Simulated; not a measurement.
**1T-ZrSeTe monolayer in a perpendicular field**

What dipole does a perpendicular field induce in the 1T-ZrSeTe monolayer? A positive field points along +c.

Method: plane-wave DFT, PBE-D3(BJ), built-in PAW (set soft_1); PAW set soft_1.

This is a report of a sequence of runs, with most program output left out.

### Step 1. The structure

The cell holds 3 atoms: 1 Te, 1 Zr and 1 Se. Cell: a = 3.885 Å, b = 3.885 Å, c = 38.222 Å, α = 90.0°, β = 90.0°, γ = 120.0°. Vacuum lies along c.

### Step 2. Relaxing the slab

The starting cell is a guess, so the in-plane lattice and the atoms are relaxed first, with the slab cut off from its images along the normal.

input.yaml

```yaml
crystal:
  lattice:
    - [3.885, 0.0, 0.0]
    - [-1.9425, 3.3645086937, 0.0]
    - [0.0, 0.0, 38.2219849649]
  atoms:
    - { symbol: Te, position: [0.6666666667, 0.3333333333, 0.4526190886] }
    - { symbol: Zr, position: [0.0, 0.0, 0.5037510983] }
    - { symbol: Se, position: [0.3333333333, 0.6666666667, 0.5473809114] }
  periodic: [true, true, false]
kpoints:
  mp_grid: { grid: [12, 12, 1] }
hamiltonian:
  xc: pbe
  dispersion: d3bj
  pseudopotentials: { kind: paw, paw: { folder: soft_1 } }
scf:
  occupations: { method: fermi_dirac, width: 0.05 }
  convergence: { dr2_threshold: 1.0e-09 }
relax:
  f_tol: 0.004
  max_steps: 90
  cell: {}
output:
  write_potential: true
  write_density: true
  volumetric_format: npy
```

Run with:

```sh
dft run input.yaml --threads 2 --pin off --max-ram 3072MiB --backend cpu --events-out ev --progress --plain --runs-dir out
```

It took 95 s on 2 threads of Arm Neoverse V1, shared host; peak memory 0.77 GiB; 3.1 min of CPU time.

Step by step:

```csv
step,energy less that of the first step (eV),largest force component (eV/Å),volume (Å³)
1,0.0000,1.4213,499.60
2,-0.1600,0.5359,494.33
3,-0.1733,0.3287,493.18
4,-0.1827,0.0202,488.42
5,-0.1833,0.0086,486.22
6,-0.1834,0.0004,484.78
7*,-0.1832,0.0005,484.78
```

Relaxation steps marked * repeat the geometry before them on a plane-wave basis chosen anew for their cell, so energy and pressure can jump there.

The run keeps the 6 symmetry operations that it works with, so distortions that break them were not tested.

```csv
cell as run,before,after,change
a (Å),3.885,3.827,-1.5 %
b (Å),3.885,3.827,-1.5 %
```

The atoms that moved most (Å, along periodic axes as changes of fractional coordinates times the final cell, across vacuum about the mean position):

```csv
atom,dx,dy,dz,length
Se3,0.000,0.000,-0.126,0.126
Te1,0.000,0.000,0.088,0.088
Zr2,0.000,0.000,0.038,0.038
```

Final coordinates:

```xyz
3
Lattice="3.8269 0.0000 0.0000 -1.9135 3.3142 0.0000 0.0000 0.0000 38.2220" Properties=species:S:1:pos:R:3
Te    1.9135    1.1047   17.3878
Zr    0.0000    0.0000   19.2923
Se    0.0000    2.2095   20.7962
```

Numbers from this step:

```yaml
energy_at_zero_smearing: -16637.2547 eV
```

The lattice constant a goes from 3.885 to 3.827 Å.

### Step 3. Single point, field 0

A sawtooth potential applies the field, turning back in the middle of the vacuum. With the dipole correction the typed value is the field outside the slab. The induced dipole is small, so the SCF threshold is tight.

The cell differs from the one that the last finished run ended in (c 38.222 → 21.408 Å).

input.yaml

```yaml
crystal:
  lattice:
    - [3.8269258021, 0.0, 0.0]
    - [-1.913462901, 3.314214963, 0.0]
    - [0.0, 0.0, 21.4084306912]
  atoms:
    - { symbol: Te, position: [0.6666666667, 0.3333333333, 0.4203951298] }
    - { symbol: Zr, position: [0.0, 0.0, 0.5093566625] }
    - { symbol: Se, position: [0.3333333333, 0.6666666667, 0.5796048702] }
kpoints:
  mp_grid: { grid: [12, 12, 1] }
  band_path:
    path: [[0, 0, 0], [0.5, 0, 0], [0.33333333, 0.33333333, 0], [0, 0, 0]]
    npoints: 16
hamiltonian:
  xc: pbe
  dispersion: d3bj
  pseudopotentials: { kind: paw, paw: { folder: soft_1 } }
scf:
  occupations: { method: fermi_dirac, width: 0.02585 }
  convergence: { dr2_threshold: 1.0e-10 }
efield:
  axis: 3
  dipole_correction: true
  ramp_position: 0.97
  ramp_width: 0.06
  amplitude: 0
output:
  dos: { projected: true, e_range: [-6, 5] }
  write_potential: true
  write_density: true
  volumetric_format: npy
  elf: true
```

Wall time 17 s (2 threads); peak memory 0.57 GiB; 34 s of CPU time.

This step gave:

```yaml
energy_at_zero_smearing: -16637.2551 eV
work_function_upper_face: 4.919 eV
work_function_lower_face: 4.867 eV
dipole_along_the_normal: -0.003659 e·Å
step_between_the_vacuum_levels: 0.05220 eV
```

Running mean over a fixed 2.5 Å (it still follows the layers) of the planar mean; the ramp of the sawtooth is left out. The electron's electrostatic potential energy less the Fermi level by z:

```csv
z (Å),electron's electrostatic potential energy less the Fermi level (eV)
3.0,4.87
3.5,4.87
4.0,4.87
4.5,4.87
5.0,4.86
5.5,4.85
6.0,4.81
6.5,4.63
7.0,3.86
7.5,2.05
8.0,0.153
8.5,-1.87
9.0,-3.52
9.5,-5.61
10.0,-7.07
10.5,-7.72
11.0,-7.45
11.5,-6.95
12.0,-5.23
12.5,-2.29
13.0,0.243
13.5,2.07
14.0,3.40
14.5,4.46
15.0,4.82
15.5,4.90
16.0,4.91
16.5,4.92
17.0,4.92
17.5,4.92
18.0,4.92
```

The density of states has structure finer than the step of the table below, so its rows give means over 0.25 eV, whole bins alone (the curve runs from -6 to 1.99 eV). Peaks (eV: height): -3.680: 8.61, -3.550: 9.52, -3.020: 12.3, -2.910: 10.0, -2.770: 16.8, -2.660: 12.0, -1.860: 11.1.

The density of states by energy, zero at the Fermi level; means over each step:

```csv
energy (eV),density of states (states/eV a cell)
-5.00,0
-4.75,0.870
-4.50,1.41
-4.25,2.77
-4.00,2.75
-3.75,3.86
-3.50,3.24
-3.25,1.10
-3.00,5.62
-2.75,7.27
-2.50,1.95
-2.25,1.33
-2.00,2.73
-1.75,3.49
-1.50,3.01
-1.25,2.75
-1.00,1.94
-0.75,0.905
-0.50,0.570
-0.25,0.358
0.00,0.542
0.25,1.31
0.50,1.64
0.75,2.93
1.00,1.14
1.25,1.19
1.50,2.29
1.75,3.46
```

Projected DOS per atom over height of the atomic layer and energy from the Fermi level. Layers: Te Zr Se from below.

Values in states/eV, 22 rows by 3 columns, each cell a mean:
```
0.54 2.36 0.27
0.41 1.39 0.25
0.17 0.84 0.11
0.26 2.05 0.29
0.16 1.05 0.21
0.14 0.35 0.10
0.21 0.16 0.07
0.49 0.29 0.13
1.39 0.46 0.42
1.67 0.40 0.80
1.90 0.45 0.78
0.87 0.37 0.39
1.01 1.36 2.11
1.21 1.58 2.48
0.22 0.35 0.61
1.71 0.97 1.97
0.53 0.76 1.25
0.45 0.68 1.02
0.21 0.29 0.34
0.00 0.00 0.00
0.00 0.00 0.00
0.00 0.00 0.00
```
Columns: height of the atomic layer (Å) from 9 to 12.4 (not evenly spaced); rows upwards: energy from the Fermi level (eV) from -5.96 to 1.96.

The electronic bands at the labelled points (eV, zero at the Fermi level):

```csv
point,band 19,band 20,band 21,band 22,band 23,band 24,band 25,band 26
Γ,-2.69,-1.70,0.36,0.36,0.74,0.74,1.12,3.85
halfway,-2.61,-2.61,-1.27,-0.76,0.39,1.87,1.88,3.21
M,-2.93,-2.74,-1.87,-0.92,-0.01,2.22,2.56,4.09
halfway,-2.97,-2.73,-2.14,-1.90,0.80,2.15,2.25,3.43
K,-3.61,-2.56,-2.50,-2.22,1.57,1.77,1.86,3.55
halfway,-3.01,-2.49,-1.62,-1.18,0.85,1.43,2.29,3.15
Γ,-2.69,-1.70,0.36,0.36,0.74,0.74,1.12,3.85
```

Valence density in the ca plane at fractional y = 0.000, with atoms of Zr within 0.2 Å of it. It is the smooth field of the valence electrons, not physical close to the nuclei.

Ten steps, logarithmic in the rise over the least value, from '0' (0.0 e/Å³) to '9' (4.1 e/Å³), each cell a mean:
```
00000000000011223589997421100000000000000000
00000000000012233468875332100000000000000000
00000000000123344445544433210000000000000000
00000000000123444433334444310000000000000000
00000000001134554433334454321000000000000000
00000000000134454433334444321000000000000000
00000000000123444433344443210000000000000000
00000000000112333456764332110000000000000000
00000000000011223479996421100000000000000000
00000000000001223589998421100000000000000000
```
Columns run along c (16.0 Å, from fractional 0.17 to 0.92 of the cell), rows up along a (3.8 Å). Atoms in or near the plane, at fractional coordinates: Zr at (0.51, 0.00).

Electrostatic potential energy in the ca plane at fractional y = 0.000, with atoms of Zr within 0.2 Å of it. With pseudopotentials it is smooth inside the atoms' cores, unlike the true potential.

Ten even steps from '0' (-37 eV) to '9' (4 eV), each cell a mean:
```
99999999999999998500001689999999999999999999
99999999999999998730014789999999999999999999
99999999999999888876567899999999999999999999
99999999999998878888888888999999999999999999
99999999999998777899998888999999999999999999
99999999999998778898888888999999999999999999
99999999999998888887778889999999999999999999
99999999999999998862236899999999999999999999
99999999999999998610003789999999999999999999
99999999999999998500001689999999999999999999
```
Columns run along c (16.0 Å, from fractional 0.17 to 0.92 of the cell; values clipped at the 3rd and 97th percentile), rows up along a (3.8 Å). Atoms in or near the plane, at fractional coordinates: Zr at (0.51, 0.00).

ELF in the ca plane at fractional y = 0.000, with atoms of Zr within 0.2 Å of it. It is the smooth field of the valence electrons, not physical close to the nuclei.

Values, 6 rows by 16 columns, each cell a mean:
```
0.00 0.00 0.00 0.01 0.08 0.22 0.39 0.67 0.27 0.11 0.02 0.00 0.00 0.00 0.00 0.00
0.00 0.00 0.01 0.09 0.39 0.57 0.35 0.30 0.41 0.47 0.12 0.01 0.00 0.00 0.00 0.00
0.00 0.00 0.02 0.25 0.66 0.60 0.54 0.29 0.69 0.70 0.30 0.02 0.00 0.00 0.00 0.00
0.00 0.00 0.01 0.21 0.61 0.62 0.50 0.22 0.65 0.66 0.26 0.02 0.00 0.00 0.00 0.00
0.00 0.00 0.00 0.05 0.27 0.48 0.33 0.48 0.32 0.34 0.07 0.00 0.00 0.00 0.00 0.00
0.00 0.00 0.00 0.01 0.05 0.15 0.40 0.56 0.29 0.07 0.01 0.00 0.00 0.00 0.00 0.00
```
Columns run along c (16.0 Å, from fractional 0.17 to 0.92 of the cell), rows up along a (3.8 Å). Atoms in or near the plane, at fractional coordinates: Zr at (0.51, 0.00).

The work function of the upper face is 4.92 eV.

### Step 4. Single point, field 0.1 V/Å

input.yaml: that of step 3 with these lines changed.

```diff
@@ -24,7 +24,6 @@
   dipole_correction: true
-  ramp_position: 0.97
-  ramp_width: 0.06
-  amplitude: 0
+  ramp_position: 0.9486
+  ramp_width: 0.0944
+  amplitude: 0.1
 output:
-  dos: { projected: true, e_range: [-6, 5] }
   write_potential: true
@@ -32,2 +31 @@
   volumetric_format: npy
-  elf: true
```

It took 17 s on 2 threads; peak memory 0.52 GiB.

The dipole is 0.0364 e·Å, 0.0401 e·Å from its value without field.

### Step 5. Single point, field -0.1 V/Å

input.yaml: that of step 4 with these lines changed.

```diff
@@ -26,3 +26,3 @@
   ramp_width: 0.0944
-  amplitude: 0.1
+  amplitude: -0.1
 output:
```

Run time: 17 s. Hardware: 2 threads; peak memory 0.52 GiB.

The dipole is -0.0437 e·Å, -0.0400 e·Å from its value without field.

### Step 6. Response, atoms held

This step: plane-wave DFT, PBE-D3(BJ), built-in PAW (set soft_1); response to a field along the normal, atoms held; PAW set soft_1.

The dipoles give the slope, and the difference of two potentials shows where the field is screened.

This step gave:

* equivalent conductor thickness p/(ε₀AE): 5.715 Å
* distance between the outer atoms: 3.408 Å

Table of dipole of the cell by applied field:

```
applied field (V/Å)  dipole of the cell (e·Å)
            -0.1000                   -0.0437
             0.0000                  -0.00366
             0.1000                    0.0364
```

Local field over the applied field, running mean. From the potentials at -0.1 and 0.1 V/Å; running mean over 2.5 Å. Table of local field over applied field by z:

```csv
z (Å),local field over applied field
4.5,0.997
5.0,0.993
5.5,0.979
6.0,0.946
6.5,0.871
7.0,0.741
7.5,0.575
8.0,0.398
8.5,0.231
9.0,0.104
9.5,0.0455
10.0,0.0302
10.5,0.0261
11.0,0.0355
11.5,0.0568
12.0,0.0931
12.5,0.184
13.0,0.335
13.5,0.510
14.0,0.686
14.5,0.838
15.0,0.933
15.5,0.975
16.0,0.992
16.5,0.997
17.0,0.999
```

Electrons, planar mean, per unit field. Induced electron density against z:

```csv
z (Å),induced electron density (e/Å³ per V/Å)
4.01,3.5e-6
4.31,7.0e-6
4.76,1.9e-5
5.05,3.7e-5
5.50,9.5e-5
5.80,1.8e-4
6.24,4.2e-4
6.54,7.3e-4
6.84,0.00123
7.28,0.00238
7.58,0.00319
8.03,0.00311
8.33,0.00177
8.77,9.7e-4
9.07,7.7e-4
9.37,4.8e-4
9.81,1.2e-4
10.11,-7.5e-4
10.56,-6.6e-4
10.85,1.0e-4
11.30,5.8e-4
11.60,1.6e-4
12.04,-5.3e-4
12.34,-4.7e-4
12.64,-9.3e-4
13.08,-0.00304
13.38,-0.00374
13.83,-0.00270
14.12,-0.00174
14.57,-7.7e-4
14.87,-4.2e-4
15.16,-2.3e-4
15.61,-8.5e-5
15.91,-4.3e-5
16.35,-1.5e-5
16.65,-7.4e-6
17.10,-2.5e-6
17.39,-1.2e-6
```

By hand: between -0.1 and 0.1 V/Å the dipole changes by 0.08011 e·Å, a slope of 0.4006 e·Å²/V. A perfect conductor of thickness t has p = ε₀AEt, so t = 180.95 × 0.4006 / 12.683 = 5.71 Å (e/ε₀ = 180.95 V·Å, A in Å²).

The induced dipole is that of a conductor 5.71 Å thick.

### Step 7. Summary of results

- gap without field: none
- work function, upper face: 4.92 eV
- step between the vacuum levels: 0.0522 eV
- equivalent conductor thickness, atoms held: 5.71 Å

What this shows: The induced dipole equals that of a perfect conductor 5.71 Å thick, while the outer atoms lie 3.41 Å apart. The two faces differ: the vacuum level above lies 0.05 eV higher than the one below. There is no gap over 0.03 eV, with or without the field. The main runs have no spin polarisation; a magnetic state could lie lower and would change these results. Spin-orbit coupling is left out, which matters for the bands of elements this heavy.

[Logs are printed without paths, hosts, clocks, repeated set-up lines and the standing remarks that a program may print on its own settings, such as how far it seeks lower states.]

[Hosts, paths, dates, database ids (printed as entryN), source tags and the programs' standing remarks are cut or masked in the printed files.]

[Maps of the electrostatic potential energy from the program leave out the sawtooth potential of an applied field or a dipole correction, so their vacuum need not be flat; planar profiles and work functions include it.]

[The density of states shown here was stored with 400 of the rows of the run's finer table, so its peaks can read low, often by over a quarter, or be missed, and its means over a window can be off by a tenth or more.]
